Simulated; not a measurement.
# Phonon-limited resistivity of NiPt in the L11 ordering

How good a conductor is NiPt in the L11 ordering when only phonons scatter, and how much computing does the answer need?

Calculated with an electronic-structure code; DFT LDA, scalar-relativistic, plane waves, PAW.

Most raw output is cut from this account.

The structure was built from a prototype and need not be the compound's stable phase.

## (1) Starting point

Symmetry: R-3m, No. 166, trigonal system. Conventional cell: a = 2.638 Å, b = 2.638 Å, c = 12.924 Å, α = 90.00°, β = 90.00°, γ = 120.00°. Nearest to Ni lie 6 Ni at 2.64 Å and 6 Pt at 2.64 Å. Pt has 6 Ni at 2.64 Å and 6 Pt at 2.64 Å nearest. Farther neighbours are not listed.

## (2) Relaxing cell and atoms

The structure is brought to rest under this functional.

input.yaml

```yaml
crystal:
  lattice:
    - [3.73072, 1.86536, 1.86536]
    - [1.86536, 3.73072, 1.86536]
    - [1.86536, 1.86536, 3.73072]
  atoms:
    - { symbol: Ni, position: [0.0, 0.0, 0.0], spin: 0.85 }
    - { symbol: Pt, position: [0.5, 0.5, 0.5], spin: 0.22 }
kpoints:
  mp_grid: { grid: [15, 15, 15] }
hamiltonian:
  xc: lda
scf:
  occupations: { method: gaussian, width: 0.1 }
output:
  forces: true
  stress: true
  eigenvalues: true
  populations: true
  write_density: true
  write_potential: true
  elf: true
  volumetric_format: npy
magnetization:
  spin_polarized: true
relax:
  adjacent_minimum: "off"
  f_tol: 0.005
  max_steps: 80
  cell: { stress_tol: 0.05 }
```

Started as:

```
> dft run input.yaml --threads 4 --pin off --max-ram 8192MiB --backend cpu --events-out ev --progress --plain --runs-dir out
```

Run time: 45 s. Hardware: 4 threads of Arm Neoverse V2, shared host; peak memory 0.61 GiB.

Step by step:

```
step  energy less that of the first step (eV)  largest force component (eV/Å)  pressure (GPa)  volume (Å³)
   1                                   0.0000                          0.0000           -5.01        25.96
   2                                  -0.0377                          0.0000            1.08        25.28
   3                                  -0.0398                          0.0000           -0.66        25.42
   4                                  -0.0403                          0.0000            0.00        25.36
  5*                                  -0.0400                          0.0000            0.00        25.36
```

Relaxation steps marked * repeat the geometry before them on a plane-wave basis chosen anew for their cell, so energy and pressure can jump there.

Forces are held to the 12 operations that the run works with; a distortion that breaks them can't arise in this run.

```
conventional cell, symmetrised  before   after  change
                         a (Å)   2.638   2.659  +0.8 %
                         b (Å)   2.638   2.659  +0.8 %
                         c (Å)  12.924  12.426  -3.9 %
              volume (Å³/atom)   12.98   12.68  -2.3 %
```

Final coordinates:

```xyz
2
Lattice="3.6448 1.7645 1.7645 1.7645 3.6448 1.7645 1.7645 1.7645 3.6448" Properties=species:S:1:pos:R:3 pbc="T T T"
Ni    0.0000    0.0000    0.0000
Pt    3.5869    3.5869    3.5869
```

This step gave:

```
magnetization          : 0.8914 μB
absolute magnetization : 0.9534 μB
site moments           : 0.7100, 0.2056 μB
pressure               : 0.003559 GPa
volume per atom        : 12.68 Å³
metallic on mesh       : yes
gap on the k-mesh      : 0 eV
```

Spin density in the ac plane of the conventional cell at fractional y = 0.333, with atoms of Ni and Pt within 0.2 Å of it.

Values in e/Å³, 24 rows by 16 columns, each cell a mean:
```
0.0 0.0 0.0 0.0 0.0 0.0 0.0 0.0 0.0 0.0 0.0 0.0 0.0 0.0 0.0 0.0
0.0 0.0 0.0 0.0 0.0 0.0 0.0 0.0 0.0 0.0 0.0 0.0 0.0 0.0 0.0 0.0
0.0 0.0 0.0 0.0 0.0 0.0 0.0 0.0 0.0 0.1 0.1 0.1 0.1 0.1 0.0 0.0
0.0 0.0 0.0 0.0 0.0 0.0 0.0 0.1 0.1 0.1 0.1 0.1 0.1 0.1 0.1 0.0
0.0 0.0 0.0 0.0 0.0 0.0 0.0 0.0 0.1 0.1 0.1 0.1 0.1 0.1 0.1 0.0
0.0 0.0 0.0 0.0 0.0 0.0 0.0 0.0 0.0 0.0 0.1 0.1 0.0 0.0 0.0 0.0
0.0 0.0 0.0 0.0 0.0 0.0 0.0 0.0 0.0 0.0 0.0 0.0 0.0 0.0 0.0 0.0
0.0 0.0 0.0 0.0 0.0 0.0 0.0 0.0 0.0 0.0 0.0 0.0 0.0 0.0 0.0 0.0
0.0 0.0 0.0 0.0 0.0 0.0 0.0 0.0 0.0 0.0 0.0 0.0 0.0 0.0 0.0 0.0
0.0 0.0 0.0 0.0 0.0 0.0 0.0 0.0 0.0 0.0 0.0 0.0 0.0 0.0 0.0 0.0
0.0 0.0 0.0 0.0 0.0 0.0 0.0 0.0 0.0 0.0 0.0 0.0 0.0 0.0 0.0 0.0
0.0 0.0 0.0 0.0 0.0 0.0 0.0 0.0 0.0 0.0 0.0 0.0 0.0 0.0 0.0 0.0
0.0 0.0 0.0 0.0 0.0 0.0 0.0 0.0 0.0 0.0 0.0 0.0 0.0 0.0 0.0 0.0
0.0 0.0 0.0 0.0 0.0 0.0 0.0 0.0 0.0 0.0 0.0 0.0 0.0 0.0 0.0 0.0
0.0 0.0 0.0 0.0 0.0 0.0 0.0 0.0 0.0 0.1 0.1 0.2 0.1 0.1 0.0 0.0
0.0 0.0 0.0 0.0 0.0 0.0 0.0 0.1 0.4 1.0 1.7 1.8 1.2 0.5 0.2 0.1
0.0 0.0 0.0 0.0 0.0 0.0 0.0 0.1 0.2 0.6 1.0 1.1 0.7 0.3 0.1 0.0
0.0 0.0 0.0 0.0 0.0 0.0 0.0 0.0 0.0 0.0 0.0 0.0 0.0 0.0 0.0 0.0
0.0 0.0 0.0 0.0 0.0 0.0 0.0 0.0 0.0 0.0 0.0 0.0 0.0 0.0 0.0 0.0
0.0 0.0 0.0 0.0 0.0 0.0 0.0 0.0 0.0 0.0 0.0 0.0 0.0 0.0 0.0 0.0
0.0 0.0 0.0 0.0 0.0 0.0 0.0 0.0 0.0 0.0 0.0 0.0 0.0 0.0 0.0 0.0
0.0 0.0 0.0 0.0 0.0 0.0 0.0 0.0 0.0 0.0 0.0 0.0 0.0 0.0 0.0 0.0
0.0 0.0 0.0 0.0 0.0 0.0 0.0 0.0 0.0 0.0 0.0 0.0 0.0 0.0 0.0 0.0
0.0 0.0 0.1 0.1 0.0 0.0 0.0 0.0 0.0 0.0 0.0 0.0 0.0 0.0 0.0 0.0
```
Columns run along a (2.7 Å), rows up along c (12.4 Å), edges of the conventional cell, whose origin can differ from the input's. Atoms in or near the plane, at fractional coordinates: Ni at (0.67, 0.33), Pt at (0.67, 0.83).

Valence density in the ac plane of the conventional cell at fractional y = 0.333, with atoms of Ni and Pt within 0.2 Å of it. It is the smooth field of the valence electrons, not physical close to the nuclei.

Values in e/Å³, 24 rows by 16 columns, each cell a mean:
```
 1  1  1  1  1  1  0  0  0  0  0  0  0  0  0  0
 0  0  0  0  0  0  0  0  0  0  0  0  0  0  0  0
 1  0  0  0  0  0  1  1  2  3  4  4  3  3  2  1
 1  1  0  0  1  1  2  4  7  9 11 11 10  8  5  3
 1  1  0  0  1  1  2  3  6  8  9  9  8  6  4  2
 0  0  0  0  0  0  1  1  1  2  2  2  2  1  1  1
 0  0  0  0  0  0  0  0  0  0  0  0  0  0  0  0
 1  1  1  1  1  1  0  0  0  0  0  0  0  0  0  0
 0  1  1  1  1  1  0  0  0  0  0  0  0  0  0  0
 0  0  0  0  0  0  0  0  0  0  0  0  0  0  0  0
 1  1  1  1  1  1  0  0  0  0  0  0  0  0  0  0
 1  2  2  2  2  1  1  1  0  0  0  0  0  0  1  1
 1  2  2  2  2  1  1  1  0  0  0  0  0  0  1  1
 0  0  1  1  0  0  0  0  0  0  0  0  0  0  0  0
 0  0  0  0  0  0  0  1  1  2  3  3  3  2  1  0
 1  0  0  0  0  0  1  3  8 21 35 37 25 11  4  1
 0  0  0  0  0  0  1  2  6 13 22 23 16  8  3  1
 0  0  0  0  0  0  0  0  1  1  1  1  1  1  0  0
 1  1  1  1  1  1  1  0  0  0  0  0  0  0  0  0
 1  2  2  2  2  1  1  1  0  0  0  0  0  0  1  1
 1  1  2  2  2  1  1  1  0  0  0  0  0  0  1  1
 0  1  1  1  1  0  0  0  0  0  0  0  0  0  0  0
 0  0  0  0  0  0  0  0  0  0  0  0  0  0  0  0
 1  1  1  1  1  1  0  0  0  0  0  0  0  0  0  0
```
Columns run along a (2.7 Å), rows up along c (12.4 Å), edges of the conventional cell, whose origin can differ from the input's. Atoms in or near the plane, at fractional coordinates: Ni at (0.67, 0.33), Pt at (0.67, 0.83).

ELF in the ac plane of the conventional cell at fractional y = 0.333, with atoms of Ni and Pt within 0.2 Å of it. It is the smooth field of the valence electrons, not physical close to the nuclei.

Ten even steps from '_' (0.17) to '@' (0.67), each cell a mean:
```
________________....::::....____
..__________..::::::::::::::::..
::........::--==++**********==--
--::::::::--++##@@@@@@@@@@@@%%**
--::::::::::==##%%@@@@@@@@%%##++
::..........::--============--::
______________..::::::::::::....
__________________........______
________________________________
............____________________
::::----::::::....________....::
====++++==----::............::--
--==++++==--::::..::::::::::::::
::::::::::::..........__........
__........________..........____
______________::--++####**==::..
______..______..::==++**++--..__
............____________________
::::------::::::..............::
--==++++++==--::::::::::::..::::
--========----::..............::
::::::::::::......__________....
________________________________
________________________________
```
Columns run along a (2.7 Å), rows up along c (12.4 Å), edges of the conventional cell, whose origin can differ from the input's. Atoms in or near the plane, at fractional coordinates: Ni at (0.67, 0.33), Pt at (0.67, 0.83).

The largest force is now zero by symmetry and the largest stress component 0.016 GPa.

## (3) Tight relaxation

No force is left; the cell is relaxed once more with another smearing and tight thresholds.

input.yaml, the sections that differ from step 2:

```yaml
crystal:
  lattice:
    - [3.6448023253, 1.7645341845, 1.7645341845]
    - [1.7645341845, 3.6448023253, 1.7645341845]
    - [1.7645341845, 1.7645341845, 3.6448023253]
  atoms:
    - { symbol: Ni, position: [0.0, 0.0, 0.0], spin: 0.78 }
    - { symbol: Pt, position: [0.5, 0.5, 0.5], spin: 0.23 }
scf:
  occupations: { method: gaussian, width: 0.15 }
relax:
  adjacent_minimum: "off"
  f_tol: 0.001
  max_steps: 60
  cell: { stress_tol: 0.01 }
# kpoints, hamiltonian, output, magnetization: as in step 2
```

Elapsed: 34 s, on 4 threads; peak memory 0.61 GiB.

Little changed from the start: no atom moved by 0.005 Å and no cell edge by 0.1 %.

Numbers from this step:

* magnetization: 0.8768 μB
* absolute magnetization: 0.9369 μB
* site moments: 0.7005, 0.1997 μB
* pressure: -0.001455 GPa

Spin density in the ac plane of the conventional cell at fractional y = 0.000, with atoms of Ni and Pt within 0.2 Å of it.

Ten even steps from '0' (0.0 e/Å³) to '9' (2.0 e/Å³), each cell a mean:
```
5420000000000024
0000000000000000
0000000000000000
0000000000000000
0000000000000000
0000000000000000
0000000000000000
0000000000000000
0000000000000000
0000000000000000
0000000000000000
0000000000000000
0000000000000000
0000000000000000
0000000000000000
0000000000000000
0000000000000000
0000000000000000
0000000000000000
0000000000000000
0000000000000000
0000000000000000
0000000000000000
9731000000000137
```
Columns run along a (2.7 Å), rows up along c (12.4 Å), edges of the conventional cell, whose origin can differ from the input's. Atoms in or near the plane, at fractional coordinates: Ni at (0.00, 0.00), Pt at (0.00, 0.50).

Electrostatic potential energy in the ac plane of the conventional cell at fractional y = 0.000, with atoms of Ni and Pt within 0.2 Å of it. With pseudopotentials it is smooth inside the atoms' cores, unlike the true potential.

Ten even steps from '0' (-48 eV) to '9' (24 eV), each cell a mean:
```
0123689999986321
7778999999999877
9999988888889999
9999876545678999
9999876555678999
9999999888999999
9999999989999999
9999987767789999
9999988777889999
9999999999999999
3345789999987543
0000258999852000
0001468999864100
5567899999998765
9999999999999999
9999987767789999
9999988777889999
9999999999999999
9999988888889999
9999876545678999
9999876656678999
9999999989999999
5567899999998765
0002579999975200
```
Columns run along a (2.7 Å; values clipped at the 3rd and 97th percentile), rows up along c (12.4 Å), edges of the conventional cell, whose origin can differ from the input's. Atoms in or near the plane, at fractional coordinates: Ni at (0.00, 0.00), Pt at (0.00, 0.50).

ELF of down spins in the ac plane of the conventional cell at fractional y = 0.000, with atoms of Ni and Pt within 0.2 Å of it. It is the smooth field of the valence electrons, not physical close to the nuclei.

Values, 24 rows by 16 columns, each cell a mean:
```
0.49 0.46 0.38 0.29 0.22 0.18 0.19 0.23 0.25 0.23 0.19 0.18 0.22 0.29 0.38 0.46
0.21 0.21 0.21 0.21 0.21 0.23 0.25 0.27 0.27 0.27 0.26 0.23 0.21 0.20 0.20 0.21
0.26 0.26 0.27 0.27 0.28 0.29 0.31 0.33 0.33 0.33 0.31 0.29 0.28 0.27 0.27 0.26
0.29 0.29 0.28 0.27 0.29 0.33 0.39 0.43 0.44 0.43 0.39 0.34 0.30 0.28 0.28 0.28
0.25 0.25 0.26 0.26 0.28 0.32 0.36 0.38 0.39 0.39 0.37 0.33 0.29 0.27 0.26 0.25
0.19 0.20 0.21 0.23 0.26 0.28 0.29 0.31 0.31 0.31 0.30 0.28 0.26 0.23 0.21 0.20
0.18 0.18 0.19 0.20 0.20 0.21 0.21 0.21 0.21 0.21 0.21 0.21 0.21 0.20 0.20 0.19
0.24 0.23 0.21 0.19 0.18 0.18 0.18 0.19 0.19 0.19 0.18 0.17 0.18 0.19 0.22 0.23
0.30 0.29 0.27 0.23 0.19 0.18 0.18 0.20 0.20 0.19 0.18 0.18 0.19 0.23 0.27 0.29
0.31 0.31 0.31 0.30 0.28 0.25 0.22 0.20 0.20 0.20 0.22 0.25 0.28 0.30 0.31 0.31
0.50 0.50 0.48 0.44 0.37 0.31 0.28 0.27 0.27 0.27 0.28 0.32 0.37 0.44 0.48 0.50
0.67 0.67 0.67 0.62 0.52 0.40 0.31 0.29 0.31 0.29 0.31 0.40 0.52 0.62 0.67 0.67
0.65 0.65 0.64 0.58 0.49 0.37 0.30 0.29 0.29 0.29 0.30 0.37 0.48 0.58 0.64 0.65
0.40 0.41 0.39 0.37 0.33 0.30 0.27 0.25 0.25 0.26 0.27 0.30 0.33 0.37 0.39 0.40
0.31 0.31 0.30 0.28 0.25 0.22 0.20 0.19 0.18 0.19 0.20 0.22 0.25 0.28 0.30 0.31
0.28 0.28 0.25 0.21 0.18 0.17 0.18 0.20 0.21 0.20 0.19 0.18 0.18 0.21 0.25 0.27
0.21 0.21 0.21 0.19 0.18 0.18 0.18 0.18 0.18 0.18 0.18 0.18 0.18 0.19 0.20 0.21
0.18 0.18 0.20 0.21 0.23 0.24 0.25 0.25 0.25 0.25 0.24 0.23 0.22 0.21 0.19 0.18
0.21 0.21 0.23 0.25 0.27 0.29 0.31 0.33 0.33 0.32 0.31 0.29 0.27 0.25 0.23 0.21
0.27 0.27 0.27 0.28 0.30 0.34 0.39 0.42 0.42 0.41 0.38 0.33 0.29 0.27 0.27 0.27
0.29 0.29 0.28 0.28 0.29 0.32 0.37 0.41 0.42 0.41 0.37 0.32 0.28 0.27 0.28 0.29
0.23 0.23 0.24 0.26 0.27 0.28 0.29 0.30 0.30 0.30 0.29 0.28 0.27 0.25 0.24 0.23
0.27 0.25 0.23 0.21 0.19 0.20 0.23 0.26 0.26 0.25 0.23 0.20 0.20 0.21 0.24 0.26
0.61 0.56 0.45 0.34 0.25 0.19 0.18 0.22 0.25 0.22 0.18 0.19 0.25 0.34 0.45 0.55
```
Columns run along a (2.7 Å), rows up along c (12.4 Å), edges of the conventional cell, whose origin can differ from the input's. Atoms in or near the plane, at fractional coordinates: Ni at (0.00, 0.00), Pt at (0.00, 0.50).

The largest force is now zero by symmetry and the largest stress component 0.0027 GPa, small enough for phonons.

## (4) Phonons by linear response: q 2×2×2, k 8×8×8

Before any scattering is computed, the phonons show whether the structure is a minimum.

input.yaml

```yaml
crystal:
  lattice:
    - [3.6452046946, 1.7648633722, 1.7648633722]
    - [1.7648633722, 3.6452046946, 1.7648633722]
    - [1.7648633722, 1.7648633722, 3.6452046946]
  atoms:
    - { symbol: Ni, position: [0.0, 0.0, 0.0], spin: 0.77 }
    - { symbol: Pt, position: [0.5, 0.5, 0.5], spin: 0.22 }
kpoints:
  mp_grid: { grid: [8, 8, 8] }
hamiltonian:
  xc: lda
scf:
  occupations: { method: gaussian, width: 0.15 }
output:
  eigenvalues: true
  populations: true
magnetization:
  spin_polarized: true
phonons:
  method: dfpt
  qmesh: [2, 2, 2]
  temperatures: { t_max: 1000, t_step: 50 }
  qpath:
    path:
      - [[0.0, 0.0, 0.0], [0.5, 0.5, 0.5], [0.8104396, 0.1895604, 0.5]]
      - [[0.5, -0.1895604, 0.1895604], [0.5, 0.0, 0.0], [0.0, 0.0, 0.0], [0.3447802, -0.3447802, 0.0]]
      - [[0.6552198, 0.0, 0.3447802], [0.5, 0.0, 0.5], [0.0, 0.0, 0.0]]
    npoints: 10
```

The job ended after 98 s (4 threads; peak memory 1.2 GiB; 6.3 min of CPU time).

This step gave:

| Property | Result |
| --- | --- |
| magnetization | 1.007 μB |
| absolute magnetization | 1.063 μB |
| site moments | 0.7606, 0.2639 μB |
| zero point energy | 0.05932 eV/cell |
| share of imaginary modes in the plain interpolation between solved wavevectors | 0 |
| highest frequency, solved or plainly interpolated | 268.7 cm⁻¹ |
| Debye temperature (second moment) | 315 K |

Solved on the 2×2×2 mesh alone; all other wavevectors are interpolated. Phonon branches along the path, in cm⁻¹:

```
     point  branch 1  branch 2  branch 3  branch 4  branch 5  branch 6
         Γ         0         0         0       139       139       269
   halfway        40        40        93       133       133       262
         T        61        61       123       123       137       251
   halfway        90       119       131       163       179       254
        H2        85       155       175       188       198       254
jump to H0        85       155       175       188       198       254
   halfway        99       153       166       172       213       243
         L       114       137       149       169       221       238
   halfway        77        93       135       147       174       255
         Γ         0         0         0       139       139       269
   halfway        70       114       150       157       181       253
        S0        86       156       174       193       196       253
jump to S2        86       156       174       193       196       253
   halfway        77       130       177       181       206       263
         F        73       111       169       183       210       267
   halfway        67        79       153       159       161       258
         Γ         0         0         0       139       139       269
```

Lowest modes at the softest wavevector of the mesh. Modes at q = (0.500, 0.500, 0.500), with each element's share of the kinetic energy:

```
mode  frequency (cm⁻¹)  Ni %  Pt %
   1              61.3     0   100
   2              61.3     0   100
   3             123.4   100     0
   4             123.4   100     0
   5             137.1     0   100
   6             251.3   100     0
```

Displacements in mode 2 (61.3 cm⁻¹), the largest set to 1, in the home cell (x, y, z of the real part, then of the imaginary part):
```
Ni1  0.00  0.00  0.00  0.00  0.00  0.00
Pt2 -1.00  0.34  0.66  0.00  0.02 -0.02
```

Displacements in mode 6 (251.3 cm⁻¹), the largest set to 1, in the home cell:
```
Ni1 1.00 1.00 1.00
Pt2 0.00 0.00 0.00
```

Among the solved wavevectors the lowest mode, translations apart, is 61.3 cm⁻¹, so these are real on this k mesh.

(Continued in part 2 of 2.)

[Logs are printed without paths, hosts, clocks, repeated set-up lines and the standing remarks that a program may print on its own settings, such as how far it seeks lower states.]

[Hosts, paths, dates, database ids (printed as entryN), source tags and the programs' standing remarks are cut or masked in the printed files.]
